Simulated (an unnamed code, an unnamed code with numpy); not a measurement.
## GaN (4H polytype, cell built by hand): Seebeck coefficient, 600 K against p-type doping, fitted and tested on a withheld row

System: GaN (4H polytype, cell built by hand), 4 Ga and 4 N in the cell, space group P6_3mc. Cell as run: a = 3.182, b = 3.182, c = 10.378 Å, angles 90.0, 90.0, 120.0°, 8 atoms. From the study “Band extrema and thermoelectric coefficients of GaN (4H polytype, cell built by hand)”.

Method: DFT r2SCAN, scalar-relativistic, plane waves, PAW; PAW set soft_1 (unnamed code). Settings shared by all rows: cutoff 600 eV. Semilocal functionals usually give gaps that are too small, and light masses that are too light along with them. Spin–orbit coupling is left out, which can shift and split bands of the heavier elements. The cell was built by hand with ideal stacking and relaxed free-standing, without a substrate.

Boltzmann transport in rigid bands with a constant relaxation time, without phonon drag. Mean of the diagonal.

Results; the value marked ? is withheld:

```csv
p-type doping (cm⁻³),"Seebeck coefficient, 600 K (μV/K)"
1.000e17,897.1
1.000e18,698.7
3.000e18,604.0
1.000e19,?
3.000e19,406.2
1.000e20,303.9
3.000e20,213.8
1.000e21,125.6
```

What Seebeck coefficient, 600 K should the row at p-type doping = 1.000e19 cm⁻³ hold? Fit a suitable law to the other rows.

**Law.** For a non-degenerate semiconductor the Seebeck coefficient moves by (k/e) ln 10 = 198 μV/K for each decade of carriers, a straight line in log10 n. Only rows with |S| over 200 μV/K (a picked bound, near the onset of degeneracy) and past any maximum of |S| are used. In symbols, S = c0 + c1 log10 n, with Seebeck coefficient, 600 K in μV/K.

**Fit.** Least squares on 6 rows: the means are 18.9052 for log10 n and 520.617 for the value; the sums about the means are Sxx = 8.62863 and Sxy = -1699.12. So c1 = Sxy/Sxx = -196.917 and c0 = 520.617 − c1 × 18.9052 = 4243.36.

```csv
p-type doping (cm⁻³),log10 n,computed,fit,computed − fit
1.000e17,17,897.1,895.77,1.33
1.000e18,18,698.7,698.85,-0.15
3.000e18,18.477,604.0,604.92,-0.92
3.000e19,19.477,406.2,408.01,-1.81
1.000e20,20,303.9,305.02,-1.12
3.000e20,20.477,213.8,211.09,2.71
```

The slope is -197 μV/K a decade, 99 % of the non-degenerate 198.

**Prediction.** At p-type doping = 1.000e19 cm⁻³, log10 n = 19, so the law predicts 501.94 μV/K. The computed value is 500.4 μV/K, 1.54 below the prediction (0.3 % of it). The row lies between fitted rows, so this is an interpolation. The miss is about equal to the rms residual of the fit, 1.55.

Wall times in the study that this comes from, which may hold more runs than are used here (unnamed code, r2SCAN, GaN, 8 atoms, cutoff 600 eV), all on 4 threads of Intel Xeon at 2.50GHz (Skylake/Cascade Lake), shared host:

| run | k-mesh | dense mesh | runs | wall time |
| --- | --- | --- | --- | --- |
| SCF | 6×6×2 | – | 1 | 11 s |
| cell relaxation | 9×9×4 | – | 2 | 100 s to 2 min each |
| SCF, dense-mesh levels and bands, from a saved state | 9×9×4 | 18×18×4 | 1 | 65 s |
| SCF and states at listed k-points, from a saved state | 9×9×4 | – | 1 | 53 s |

Each time is that of one step. Some steps read the files of earlier runs, which need not all be listed here.

[Launcher and loader lines and one remark on files are left out of these logs.]

[Logs are printed without paths, hosts, clocks, repeated set-up lines and the standing remarks that a program may print on its own settings, such as how far it seeks lower states.]

[Hosts, paths, dates, database ids (printed as entryN), source tags and the programs' standing remarks are cut or masked in the printed files.]
